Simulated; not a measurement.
Two G0W0 runs on AlGaP2 (zincblende [001] superlattice) (P-4m2).

The structure was built from a prototype and need not be the compound's stable phase.

```xyz
8
Lattice="3.8307 0.0000 0.0000 0.0000 3.8307 0.0000 0.0000 0.0000 10.8117" Properties=species:S:1:pos:R:3 pbc="T T T"
Ga    0.0000    0.0000    0.6857
P     1.9153    0.0000    2.0270
Ga    1.9153    1.9153    3.3683
P     0.0000    1.9153    4.7148
Al    0.0000    0.0000    6.0718
P     1.9153    0.0000    7.4329
Al    1.9153    1.9153    8.7939
P     0.0000    1.9153   10.1509
```

The structure was relaxed with LDA. The runs that relaxed it are not among those shown. PAW set soft_2, made with PBE.

The first (start LDA, 4×4×2 mesh, 473 empty bands, screening to 120 eV; 1 × NVIDIA H100 80GB HBM3 (shared by 6 runs) with 3 threads of AMD EPYC 7R13 (Zen 3), shared host) gave, on its mesh: starting gap 1.36 eV, G0W0 gap 2.04 eV, RPA ε∞ (mean) 11.26, 28 s.

The second gave: starting gap 1.36 eV, G0W0 gap 1.80 eV, RPA ε∞ (mean) 11.47, 11 s.

**Question.** What was changed in the input? Choose among start, files, mesh, bands and cutoff, frequency model or another key.

Changed: empty bands from 473 to 119 and screening cutoff (eV) from 120.0 to 48. The starting gap stayed, which rules out the functional and points to the GW step. Other changes could give like numbers; this is the one that was made.

Limits: not at the basis limit; no spin-orbit coupling; coarse k mesh.

[Paths, hosts, dates, memory and timing lines, banners, echoed tables and standing remarks are left out of the program output.]

[Logs are printed without paths, hosts, clocks, repeated set-up lines and the standing remarks that a program may print on its own settings, such as how far it seeks lower states.]

[Runs of the session that timed out or met a known fault of the program may be left out.]

[Cells called generated may have been cut or substituted from an entry of the Crystallography Open Database or the Materials Project.]

[Hosts, paths, dates, database ids (printed as entryN), source tags and the programs' standing remarks are cut or masked in the printed files.]
